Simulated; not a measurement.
# CoReS4: relaxing a made-up structure

This structure for CoReS4 is made up. Its elements were placed in a known structure type with a cell scaled to their sizes. What cell does the guess relax to, and how far off was it?

Method: DFT, PBE, plane-wave PAW, files of the set soft_1, scalar-relativistic, ferromagnetic start, cell and ions relaxed at zero pressure; PAW set soft_1.

## Step 1: Starting point

Symmetry: Cmmm, No. 65, orthorhombic system. Conventional cell: a = 7.832 Å, b = 8.321 Å, c = 3.573 Å, α = 90.00°, β = 90.00°, γ = 90.00°. Nearest to Re lie 6 S at 2.30 to 2.46 Å. Nearest to Co lie 6 S at 2.41 to 2.47 Å. S has 1 Re at 2.30 Å and 2 Co at 2.41 Å nearest. Nearest to S lie 2 Re at 2.46 Å and 1 Co at 2.47 Å. Farther neighbours and most contacts between anions are not listed.

Coordinates:

```cif
data_structure
_symmetry_space_group_name_H-M 'P 1'
_symmetry_Int_Tables_number 1
_cell_length_a 5.7136
_cell_length_b 5.7136
_cell_length_c 3.5730
_cell_angle_alpha 90.000
_cell_angle_beta 90.000
_cell_angle_gamma 93.468
_cell_volume 116.43
loop_
_atom_site_label
_atom_site_type_symbol
_atom_site_fract_x
_atom_site_fract_y
_atom_site_fract_z
_atom_site_occupancy
Re1 Re 0.50000 0.50000 0.50000 1
Co2 Co 0.00000 0.00000 0.00000 1
S3 S 0.79390 0.79390 0.50000 1
S4 S 0.29650 0.70350 0.00000 1
S5 S 0.20610 0.20610 0.50000 1
S6 S 0.70350 0.29650 0.00000 1
```

## Step 2: Relaxation of the guess

The guessed cell has no reason to be at equilibrium. It is relaxed with the atoms, within the space group of the guess.

input.yaml

```yaml
crystal:
  lattice:
    - [3.916, -4.1605, 0.0]
    - [3.916, 4.1605, 0.0]
    - [0.0, 0.0, 3.573]
  atoms:
    - { symbol: Re, position: [0.5, 0.5, 0.5], spin: 1.0 }
    - { symbol: Co, position: [0.0, 0.0, 0.0], spin: 2.0 }
    - { symbol: S, position: [0.7939, 0.7939, 0.5] }
    - { symbol: S, position: [0.2965, 0.7035, 0.0] }
    - { symbol: S, position: [0.2061, 0.2061, 0.5] }
    - { symbol: S, position: [0.7035, 0.2965, 0.0] }
magnetization:
  spin_polarized: true
kpoints:
  mp_grid: { grid: [5, 5, 8] }
scf:
  occupations: { method: fermi_dirac, width: 0.05 }
hamiltonian:
  xc: pbe
  pseudopotentials: { kind: paw, paw: { folder: soft_1 } }
relax:
  f_tol: 0.015
  max_steps: 70
  cell: {}
output:
  forces: true
  stress: true
```

Started as:

```sh
$ dft run input.yaml --threads 4 --pin off --max-ram 10240MiB --backend cpu --events-out ev --progress --plain --runs-dir out
```

Numbers of over 12 decimals in the logs are rounded to 6 here.

What it wrote:

```text
Engine: dft, x86_64-unknown-linux-gnu
Pseudopotentials: kind: paw
Pseudopotential: Re, paw, valence charge 15, recommended cutoff 420 eV (normal), soft_1/Re.paw
Pseudopotential: Co, paw, valence charge 17, recommended cutoff 420 eV (normal), soft_1/Co.paw
Pseudopotential: S, paw, valence charge 6, recommended cutoff 420 eV (normal), soft_1/S.paw
Functional definition: PBE
  parameter kappa = 0.804
  parameter beta = 0.066725
  exchange = pbe_x(kappa = kappa, mu = beta*pi^2/3)
  correlation = pbe_c(beta = beta)
Crystal: 6 atoms, lattice volume = 116.426 Å³
Basis set: ecut = 420 eV, 2271 PW (Γ), exchange–correlation on 80×80×48 points (8 copies of the dense FFT grid, shifted against one another)
Bands: 36, of which v1, the nominal top of the filled ones, is band 28 counted from 1 (27 counted from 0)
Symmetry: 8 space group operations
Space group: Cmmm (ITA 65), of the structure as read, at distance tolerance 4.9e-5 Å
Magnetic group: BNS 65.481 (UNI 579), of the structure as read, at distance tolerance 4.9e-5 Å
k-points: 45 of 200
Non-local potential: Re, projectors of the file, l = 0: 3, l = 1: 2, l = 2: 2, l = 3: 1
Non-local potential: Co, projectors of the file, l = 0: 3, l = 1: 2, l = 2: 3, l = 3: 1
Non-local potential: S, projectors of the file, l = 0: 2, l = 1: 2, l = 2: 1
PAW form: soft (Blöchl's): semilocal exchange-correlation on the pseudo side does not see the compensation charge
PAW one-centre angular grid: Re, 590 points (default); XC on 64 Gauss nodes
PAW one-centre angular grid: Co, 590 points (default); XC on 64 Gauss nodes
PAW one-centre angular grid: S, 110 points (default); XC on 64 Gauss nodes
Initial density: superposition of atomic densities (chi_scale 0.1, normalization cell, long waves kept (reshape's long-wave potential 0.00 eV rms))
Starting moments: Σ|m| = 3 μB on 2 of 6 sites
Initial wavefunctions: pseudopotential atomic-orbital guess
Functional: x = pbe(κ = 0.804, μ = 0.219515), c = pbe(β = 0.066725)
iter 1 solved again at ethr=1.96e-3 eV; its pass at ethr=3.10e-3 eV (dr2=1.10e0 eV) is discarded
SCF iter   1: F=—  HF=-19603.254954 eV  |F-HF|=—  |Δ(HF+E_count)|=         —  Δρ=2.03e-2 (↑2.03e-2 ↓1.89e-2)  dr2=1.10e0  dr2_m=7.72e-2  M=2.677 μB ∫|m|=2.776 μB  β_m=0.30  ethr=1.96e-3  ⟨swp⟩=1.0  Hψ=19282  notcnv=0
Mixer restart at iter 1: flushing history
preconditioner: auto → Kerker (q_TF=auto, 2.415 Å⁻¹)  [metal: Δε(μ)=0.004 eV  Ē_g=7.714 eV  σ=0.050 eV  W_gap=0.02  n_scr=34 (ndim 8)  ℏωp=21.8 eV  f_vac=0.000  D(μ)=6.86/eV (n_scr^D=66)]
spin=Collinear: Kerker preconditioning applied to the charge; magnetization (m = ρ↑ − ρ↓) channel mixes plain (no charge-response kernel on spin).
SCF iter   2: F=—  HF=-19603.423445 eV  |F-HF|=—  |Δ(HF+E_count)|=   1.68e-1  Δρ=1.68e-2 (↑1.50e-2 ↓1.68e-2)  dr2=8.42e-1  dr2_m=4.52e-2  M=2.579 μB ∫|m|=2.695 μB  β_m=0.65  ethr=1.96e-3  ⟨swp⟩=2.0  Hψ=3715  notcnv=0
SCF iter   3: F=—  HF=-19603.995424 eV  |F-HF|=—  |Δ(HF+E_count)|=   5.72e-1  Δρ=9.97e-3 (↑9.97e-3 ↓8.36e-3)  dr2=1.59e-1  dr2_m=5.37e-2  M=2.332 μB ∫|m|=2.504 μB  β_m=0.79  ethr=1.50e-3  ⟨swp⟩=3.5  Hψ=6553  notcnv=0  defer=11
SCF iter   4: F=—  HF=-19604.106251 eV  |F-HF|=—  |Δ(HF+E_count)|=         —  Δρ=3.02e-2 (↑6.03e-3 ↓3.02e-2)  dr2=8.41e-1  dr2_m=3.18e-1  M=1.767 μB ∫|m|=1.936 μB  β_m=0.79  ethr=2.83e-4  ⟨swp⟩=2.8  Hψ=7249  notcnv=0  defer=68
Mixer restart at iter 4: flushing history
SCF iter   5: F=—  HF=-19604.296663 eV  |F-HF|=—  |Δ(HF+E_count)|=   1.90e-1  Δρ=3.66e-2 (↑3.66e-2 ↓1.45e-2)  dr2=1.83e0  dr2_m=1.46e-1  M=1.537 μB ∫|m|=1.733 μB  β_m=0.65  ethr=2.83e-4  ⟨swp⟩=4.2  Hψ=8022  notcnv=0  defer=71
SCF iter   6: F=—  HF=-19604.069757 eV  |F-HF|=—  |Δ(HF+E_count)|=   2.27e-1  Δρ=1.22e-2 (↑2.50e-3 ↓1.22e-2)  dr2=1.86e-1  dr2_m=3.99e-2  M=1.565 μB ∫|m|=1.727 μB  β_m=0.67  ethr=2.83e-4  ⟨swp⟩=3.7  Hψ=8420  notcnv=0  defer=62
SCF iter   7: F=—  HF=-19604.048097 eV  |F-HF|=—  |Δ(HF+E_count)|=   2.17e-2  Δρ=2.51e-3 (↑1.95e-3 ↓2.51e-3)  dr2=4.47e-3  dr2_m=4.83e-3  M=1.457 μB ∫|m|=1.633 μB  β_m=0.84  ethr=2.83e-4  ⟨swp⟩=2.4  Hψ=4926  notcnv=0  defer=63
SCF iter   8: F=—  HF=-19604.054051 eV  |F-HF|=—  |Δ(HF+E_count)|=   5.95e-3  Δρ=3.08e-3 (↑3.08e-3 ↓2.67e-3)  dr2=3.94e-3  dr2_m=8.00e-3  M=1.316 μB ∫|m|=1.625 μB  β_m=0.84  ethr=7.99e-6  ⟨swp⟩=2.0  Hψ=5348  notcnv=0  defer=63
SCF iter   9: F=-19604.072796 eV  HF=-19604.078264 eV  |F-HF|=5.47e-3  |Δ(HF+E_count)|=   2.42e-2  Δρ=5.43e-3 (↑5.26e-3 ↓5.43e-3)  dr2=5.71e-3  dr2_m=2.86e-2  M=1.049 μB ∫|m|=2.052 μB  β_m=0.75  ethr=7.03e-6  ⟨swp⟩=2.5  Hψ=6452  notcnv=0  defer=64
SCF iter  10: F=-19604.080952 eV  HF=-19604.086559 eV  |F-HF|=5.61e-3  |Δ(HF+E_count)|=   8.30e-3  Δρ=2.97e-3 (↑1.63e-3 ↓2.97e-3)  dr2=6.40e-3  dr2_m=4.38e-3  M=0.920 μB ∫|m|=2.426 μB  β_m=0.83  ethr=7.03e-6  ⟨swp⟩=3.0  Hψ=7954  notcnv=0  defer=63
SCF iter  11: F=-19604.082835 eV  HF=-19604.084984 eV  |F-HF|=2.15e-3  |Δ(HF+E_count)|=   1.58e-3  Δρ=3.82e-3 (↑2.78e-3 ↓3.82e-3)  dr2=1.81e-3  dr2_m=1.14e-2  M=0.979 μB ∫|m|=2.269 μB  β_m=0.37  ethr=7.03e-6  ⟨swp⟩=2.5  Hψ=6826  notcnv=0  defer=61
SCF iter  12: F=-19604.086028 eV  HF=-19604.086037 eV  |F-HF|=9.38e-6  |Δ(HF+E_count)|=   1.05e-3  Δρ=5.92e-4 (↑5.47e-4 ↓5.92e-4)  dr2=9.90e-5  dr2_m=3.21e-4  M=0.955 μB ∫|m|=2.417 μB  β_m=0.88  ethr=3.23e-6  ⟨swp⟩=2.4  Hψ=6200  notcnv=0  defer=61
SCF iter  13: F=-19604.080730 eV  HF=-19604.085510 eV  |F-HF|=4.78e-3  |Δ(HF+E_count)|=   5.27e-4  Δρ=5.83e-3 (↑4.69e-3 ↓5.83e-3)  dr2=2.70e-3  dr2_m=2.92e-2  M=0.938 μB ∫|m|=2.669 μB  β_m=0.88  ethr=1.77e-7  ⟨swp⟩=4.1  Hψ=10580  notcnv=0  defer=62
SCF iter  14: F=-19604.085798 eV  HF=-19604.086073 eV  |F-HF|=2.75e-4  |Δ(HF+E_count)|=   5.63e-4  Δρ=1.35e-3 (↑1.20e-3 ↓1.35e-3)  dr2=1.27e-4  dr2_m=1.70e-3  M=0.951 μB ∫|m|=2.519 μB  β_m=0.94  ethr=1.77e-7  ⟨swp⟩=3.9  Hψ=9757  notcnv=0  defer=61
SCF iter  15: F=-19604.086079 eV  HF=-19604.086138 eV  |F-HF|=5.83e-5  |Δ(HF+E_count)|=   6.49e-5  Δρ=6.84e-4 (↑6.20e-4 ↓6.84e-4)  dr2=1.48e-5  dr2_m=4.49e-4  M=0.956 μB ∫|m|=2.493 μB  β_m=0.97  ethr=1.77e-7  ⟨swp⟩=2.4  Hψ=5923  notcnv=0  defer=61
SCF iter  16: F=-19604.086099 eV  HF=-19604.086146 eV  |F-HF|=4.72e-5  |Δ(HF+E_count)|=   8.60e-6  Δρ=5.60e-4 (↑4.30e-4 ↓5.60e-4)  dr2=3.25e-5  dr2_m=2.58e-4  M=0.964 μB ∫|m|=2.442 μB  β_m=0.74  ethr=2.65e-8  ⟨swp⟩=3.8  Hψ=8568  notcnv=0  defer=61
SCF iter  17: F=-19604.086149 eV  HF=-19604.086156 eV  |F-HF|=6.98e-6  |Δ(HF+E_count)|=   1.01e-5  Δρ=2.39e-4 (↑2.03e-4 ↓2.39e-4)  dr2=4.75e-6  dr2_m=5.09e-5  M=0.963 μB ∫|m|=2.456 μB  β_m=0.54  ethr=2.65e-8  ⟨swp⟩=2.6  Hψ=6053  notcnv=0  defer=61
[...]
SCF iter   2: F=—  HF=-19604.880838 eV  |F-HF|=—  |Δ(HF+E_count)|=   4.73e-5  Δρ=7.05e-5 (↑7.05e-5 ↓6.86e-5)  dr2=7.38e-6  dr2_m=2.36e-8  M=-0.252 μB ∫|m|=0.643 μB  β_m=0.50  ethr=2.83e-7  ⟨swp⟩=2.1  Hψ=4259  notcnv=0
SCF iter   3: F=—  HF=-19604.880847 eV  |F-HF|=—  |Δ(HF+E_count)|=   8.91e-6  Δρ=4.59e-5 (↑4.59e-5 ↓3.36e-5)  dr2=4.86e-6  dr2_m=7.05e-8  M=-0.252 μB ∫|m|=0.643 μB  β_m=0.49  ethr=1.32e-8  ⟨swp⟩=2.1  Hψ=5833  notcnv=0
SCF iter   4: F=—  HF=-19604.880850 eV  |F-HF|=—  |Δ(HF+E_count)|=   3.49e-6  Δρ=3.59e-5 (↑3.06e-5 ↓3.59e-5)  dr2=3.19e-6  dr2_m=9.73e-9  M=-0.252 μB ∫|m|=0.643 μB  β_m=0.74  ethr=8.68e-9  ⟨swp⟩=2.1  Hψ=4056  notcnv=0
SCF iter   5: F=—  HF=-19604.880862 eV  |F-HF|=—  |Δ(HF+E_count)|=   1.14e-5  Δρ=4.70e-5 (↑4.53e-5 ↓4.70e-5)  dr2=8.61e-6  dr2_m=7.72e-9  M=-0.252 μB ∫|m|=0.643 μB  β_m=0.87  ethr=5.70e-9  ⟨swp⟩=2.0  Hψ=3712  notcnv=0  recentre
SCF iter   6: F=—  HF=-19604.880867 eV  |F-HF|=—  |Δ(HF+E_count)|=   5.69e-6  Δρ=3.41e-5 (↑3.14e-5 ↓3.41e-5)  dr2=4.51e-6  dr2_m=6.28e-9  M=-0.252 μB ∫|m|=0.643 μB  β_m=0.94  ethr=5.70e-9  ⟨swp⟩=2.1  Hψ=4647  notcnv=0
SCF iter   7: F=—  HF=-19604.880873 eV  |F-HF|=—  |Δ(HF+E_count)|=   5.46e-6  Δρ=1.16e-5 (↑8.08e-6 ↓1.16e-5)  dr2=3.47e-7  dr2_m=3.83e-9  M=-0.252 μB ∫|m|=0.643 μB  β_m=0.97  ethr=5.70e-9  ⟨swp⟩=2.6  Hψ=5750  notcnv=0
SCF iter   8: F=—  HF=-19604.880873 eV  |F-HF|=—  |Δ(HF+E_count)|=   3.17e-7  Δρ=3.14e-6 (↑3.14e-6 ↓1.74e-6)  dr2=2.09e-8  dr2_m=4.29e-9  M=-0.253 μB ∫|m|=0.643 μB  β_m=0.98  ethr=6.20e-10  ⟨swp⟩=3.1  Hψ=6159  notcnv=0
SCF iter   9: F=—  HF=-19604.880873 eV  |F-HF|=—  |Δ(HF+E_count)|=   4.09e-8  Δρ=6.56e-6 (↑6.56e-6 ↓3.39e-6)  dr2=8.25e-8  dr2_m=2.59e-9  M=-0.253 μB ∫|m|=0.643 μB  β_m=0.98  ethr=3.73e-11  ⟨swp⟩=3.1  Hψ=6867  notcnv=0
SCF iter  10: F=—  HF=-19604.880873 eV  |F-HF|=—  |Δ(HF+E_count)|=   4.33e-9  Δρ=5.15e-6 (↑5.15e-6 ↓3.26e-6)  dr2=6.82e-8  dr2_m=9.41e-10  M=-0.253 μB ∫|m|=0.643 μB  β_m=0.99  ethr=3.73e-11  ⟨swp⟩=2.2  Hψ=4511  notcnv=0
SCF iter  11: F=—  HF=-19604.880873 eV  |F-HF|=—  |Δ(HF+E_count)|=   3.46e-8  Δρ=2.16e-6 (↑2.16e-6 ↓6.60e-7)  dr2=9.80e-9  dr2_m=5.84e-10  M=-0.253 μB ∫|m|=0.643 μB  β_m=1.00  ethr=3.73e-11  ⟨swp⟩=2.8  Hψ=5967  notcnv=0
SCF iter  12: F=—  HF=-19604.880873 eV  |F-HF|=—  |Δ(HF+E_count)|=   7.23e-9  Δρ=1.12e-6 (↑1.12e-6 ↓7.13e-7)  dr2=3.06e-9  dr2_m=4.15e-11  M=-0.253 μB ∫|m|=0.643 μB  β_m=0.80  ethr=1.75e-11  ⟨swp⟩=2.0  Hψ=4627  notcnv=0
SCF iter  13: F=—  HF=-19604.880873 eV  |F-HF|=—  |Δ(HF+E_count)|=  4.87e-10  Δρ=3.82e-7 (↑3.82e-7 ↓3.19e-7)  dr2=4.85e-10  dr2_m=2.31e-12  M=-0.253 μB ∫|m|=0.643 μB  β_m=0.90  ethr=5.47e-12  ⟨swp⟩=2.9  Hψ=6098  notcnv=0
SCF iter  14: F=—  HF=-19604.880873 eV  |F-HF|=—  |Δ(HF+E_count)|=  8.99e-10  Δρ=1.28e-7 (↑1.28e-7 ↓1.20e-7)  dr2=6.97e-11  dr2_m=1.21e-13  M=-0.253 μB ∫|m|=0.643 μB  β_m=0.95  ethr=1.00e-12  ⟨swp⟩=2.2  Hψ=5755  notcnv=0
SCF iter  15: F=—  HF=-19604.880873 eV  |F-HF|=—  |Δ(HF+E_count)|=  1.35e-10  Δρ=5.93e-8 (↑5.93e-8 ↓4.14e-8)  dr2=1.16e-11  dr2_m=9.22e-14  M=-0.253 μB ∫|m|=0.643 μB  β_m=0.96  ethr=1.00e-12  ⟨swp⟩=2.0  Hψ=3768  notcnv=0
SCF iter  16: F=—  HF=-19604.880873 eV  |F-HF|=—  |Δ(HF+E_count)|=  7.28e-12  Δρ=3.44e-8 (↑3.44e-8 ↓9.26e-9)  dr2=1.92e-12  dr2_m=1.62e-13  M=-0.253 μB ∫|m|=0.643 μB  β_m=0.96  ethr=1.00e-12  ⟨swp⟩=1.0  Hψ=3240  notcnv=0
SCF iter  17: F=-19604.880873 eV  HF=-19604.880873 eV  |F-HF|=5.46e-11  |Δ(HF+E_count)|=  3.64e-12  Δρ=1.08e-7 (↑1.08e-7 ↓1.05e-7)  dr2=5.61e-11  dr2_m=3.29e-14  M=-0.253 μB ∫|m|=0.643 μB  ethr=1.00e-12  ⟨swp⟩=3.0  Hψ=9169  notcnv=0
the starting moments were not kept: 1 of 2 ended reversed and 1 kept their direction, counting a site from 0.1 of the cell's largest site moment. The largest reversed, site 0 (counted from 0, in the order of the report's site_moments_mub), started with +1.0 μB and closes at -2.8e-1 μB in its sphere. The net magnetisation is 2.5e-1 μB in size, at most 0.1 of the 3 μB that the starting moments add up to as vectors.
SCF 8 converged in 17 iterations: F = -19604.880873 eV  dr2 = 5.61e-11
  greatest PAW one-centre occupation: 1.000 electrons in one spin orbital (limit 2), on the Co atom at site 1 (counted from 0), in its partial waves of l = 0
relax step   8: F+E_penalty+E_count = -19604.88087316 eV  Δ(F+E_penalty+E_count) = +3.952e-3 eV  max|allowed force component| = 1.385e-3 eV/Å  Δτ_max = 0.0000 Å  P = -0.006 GPa  Ω = 101.090 Å³  stress off target by 1.60e-2 GPa  SCF on the basis re-selected at this cell (its energy is not comparable with the rows above)  (17 SCF iters)
basis re-selected at this cell: Δ(F+E_penalty+E_count) = +3.952e-3 eV, ΔP = -0.004 GPa vs the last step (what re-selecting the basis moved, of the pressure what is left beyond the Pulay correction that the steps carried, after the strain that the cell walked since its last selection, with what the two solves' SCF thresholds leave and, on support functions, any second-order correction that the steps lacked; it is no measure of the basis error at this ecutwfc). The dense FFT grid was sized anew with the basis: this SCF ran on 36×36×24 points, the steps before it on 40×40×24, so part of this shift can come from that change (see relax.cell in the input reference). [rest of the remark cut]
SCF converged after 17 iterations
Magnetization: -0.2528 μB (27.8736 up, 28.1264 down)
Absolute magnetization: 0.6426 μB (∫|ρ↑−ρ↓|, with the PAW one-centre terms)
Spin contamination: 0.1270 ħ² per cell (⟨S²⟩ above its minimum at these occupations)
Per-site moments (μB) at R_I (Å): [(-0.275251, 0.959841), (0.144349, 0.931351), (0.010139, 0.931351), (-0.00779386, 0.935802), (0.010139, 0.931351), (-0.00779386, 0.935802)]
Free energy (F): -19604.880873 eV
Harris-Foulkes:  -19604.880873 eV  (|F-HF|=5.46e-11)
Internal energy: -19604.837034 eV  (E = F + TS)
E sigma→0 (E₀):  -19604.858953 eV
Entropy (-TS):   -0.043840 eV (-7.307 meV/atom)
Fermi energy:    10.429024 eV
--- Per-component energies (eV) ---
  E_band       = -581.835614
  E_kinetic    = 1238.875173
  E_local      = -6051.502242  (includes V_loc(G=0)·N_el)
  E_nonlocal   = 652.007152
  E_hartree    = 2531.033016
  E_xc         = -803.158506
  E_vxc        = -738.233060  (∫ρ·V_xc dr)
  E_paw        = -12710.382195  (= ΣΔE_a)
  E_vpaw       = -745.049155  (= ΣTr[D̂ρ^β])
  E_aug_tail   = 0.000025  (compensation charges beyond the density's cutoff)
  E_ewald      = -4461.709457
  E_smearing   = -0.043840  (= −TS)
  E_closure    = 0.000000  (closes the sum)
  Σ components = -19604.880873   (vs F -19604.880873, Δ=0.00e0)
--- Forces (eV/Å), atoms counted from 1 ---
  atom   1  Re    -0.00000000    -0.00000000     0.00000000
  atom   2  Co     0.00000000     0.00000000     0.00000000
  atom   3  S      0.00029823    -0.00000000     0.00000000
  atom   4  S     -0.00000000    -0.00138527     0.00000000
  atom   5  S     -0.00029823     0.00000000     0.00000000
  atom   6  S      0.00000000     0.00138527     0.00000000
  max |Σ_I F_I| component: 2.17e-19 eV/Å
--- Stress (GPa, compression-positive) ---
        0.000337      -0.000000       0.000000
       -0.000000      -0.015971      -0.000000
        0.000000      -0.000000      -0.003740
  P = ⅓ Tr σ = -0.0065 GPa (-0.065 kbar)
--- Relaxed structure (7 steps of the walk, 7 accepted, 1 SCFs on fresh bases) ---
  F+E_penalty+E_count = -19604.88087316 eV   max|allowed force component| = 1.385e-3 eV/Å   (the final SCF, on the basis selected at the relaxed cell)
  cell:  # Å, volume = 101.0895 Å³
    - [3.735183, -3.833919, 0.0]
    - [3.735183, 3.833919, 0.0]
    - [0.0, 0.0, 3.529567]
  atoms:
    - { symbol: Re, position: [0.5, 0.5, 0.5] }
    - { symbol: Co, position: [1.013965813313658e-18, 4.58031518244377e-19, 0.0] }
    - { symbol: S, position: [0.811482, 0.811482, 0.5] }
    - { symbol: S, position: [0.295861, 0.704139, 0.0] }
    - { symbol: S, position: [0.188518, 0.188518, 0.5] }
    - { symbol: S, position: [0.704139, 0.295861, 0.0] }
```

It took 51 s on 4 threads of Intel Xeon at 2.60GHz (Ice Lake), shared host; peak memory 0.7 GiB; 3.1 min of CPU time.

The steps of the relaxation:

```csv
step,energy less that of the first step (eV),largest force component (eV/Å),pressure (GPa),volume (Å³)
1,0.0000,1.2559,-9.95,116.43
2,-0.6167,1.1829,-2.88,106.07
3,-0.6222,1.2031,5.93,96.34
4,-0.7892,0.1215,-1.28,102.43
5,-0.7983,0.0323,0.01,101.10
6,-0.7986,0.0059,0.03,101.07
7,-0.7987,0.0017,0.00,101.09
8*,-0.7947,0.0014,-0.01,101.09
```

Relaxation steps marked * repeat the geometry before them on a plane-wave basis chosen anew for their cell, so energy and pressure can jump there.

The run keeps the 8 symmetry operations that it works with, so distortions that break them were not tested.

```csv
"conventional cell, symmetrised",before,after,change
a (Å),7.832,7.470,-4.6 %
b (Å),8.321,7.668,-7.8 %
c (Å),3.573,3.530,-1.2 %
volume (Å³/atom),19.40,16.85,-13.2 %
```

The atoms that moved most (Å, as changes of fractional coordinates times the final cell):

```csv
atom,dx,dy,dz,length
S5,-0.131,0.000,0.000,0.131
S3,0.131,0.000,0.000,0.131
```

The relaxed structure:

```xyz
6
Lattice="3.7352 -3.8339 0.0000 3.7352 3.8339 0.0000 0.0000 0.0000 3.5296" Properties=species:S:1:pos:R:3 pbc="T T T"
Re    3.7352    0.0000    1.7648
Co    0.0000    0.0000    0.0000
S     6.0621    0.0000    1.7648
S     3.7352    1.5653    0.0000
S     1.4083    0.0000    1.7648
S     3.7352   -1.5653    0.0000
```

Numbers from this step:

```yaml
free_energy: -19604.8809 eV
energy_at_zero_smearing: -19604.8590 eV
smearing_term_ts: 0.04384 eV
fermi_energy: 10.43 eV
magnetization: -0.2528 μB
absolute_magnetization: 0.6426 μB
site_moments: -0.2753, 0.1443, 0.01014, -0.007794, 0.01014, -0.007794 μB
electrons: 56
symmetry_operations: 8
pressure: -0.006458 GPa
```

Site moment by atom:

```csv
atom,site moment (μB)
Re1,-0.275
Co2,0.144
S3,0.010
S4,-0.008
S5,0.010
S6,-0.008
```

Shortest distances by pair of elements, guess and relaxed (not always the same contact):

```csv
pair,guess (Å),relaxed (Å)
Co–S,2.408,2.258
Re–S,2.302,2.327
S–S,3.228,2.817
Re–Re,3.573,3.530
Co–Co,3.573,3.530
```

The relaxation ends with a largest force component of 0.0014 eV/Å and a pressure of -0.01 GPa.

## Step 3: Outcome

| Property | Result |
| --- | --- |
| space group, relaxed | Cmmm |
| conventional cell | a = 7.470, b = 7.668, c = 3.530 Å; α = 90.0°, β = 90.0°, γ = 90.0° |
| volume per atom | 16.85 Å³ (guess 19.40) |
| total moment | 0.25 μB in the cell of 6 atoms |

**Reading.** CoReS4 relaxes to Cmmm with a = 7.470, b = 7.668 and c = 3.530 Å. The guessed volume was 15 % too large. The space group Cmmm was held in the relaxation, so the end point is a stationary structure within it and may be a saddle against distortions or other arrangements. The input starts from parallel moments, and no other start was typed. Mesh and cutoff weren't tested. Spin-orbit coupling is left out, which can matter for elements this heavy. No dispersion term is used, so weakly bound directions may come out too long. Nothing here tests whether the compound is stable against decomposition.

[Logs are printed without paths, hosts, clocks, repeated set-up lines and the standing remarks that a program may print on its own settings, such as how far it seeks lower states.]

[Hosts, paths, dates, database ids (printed as entryN), source tags and the programs' standing remarks are cut or masked in the printed files.]
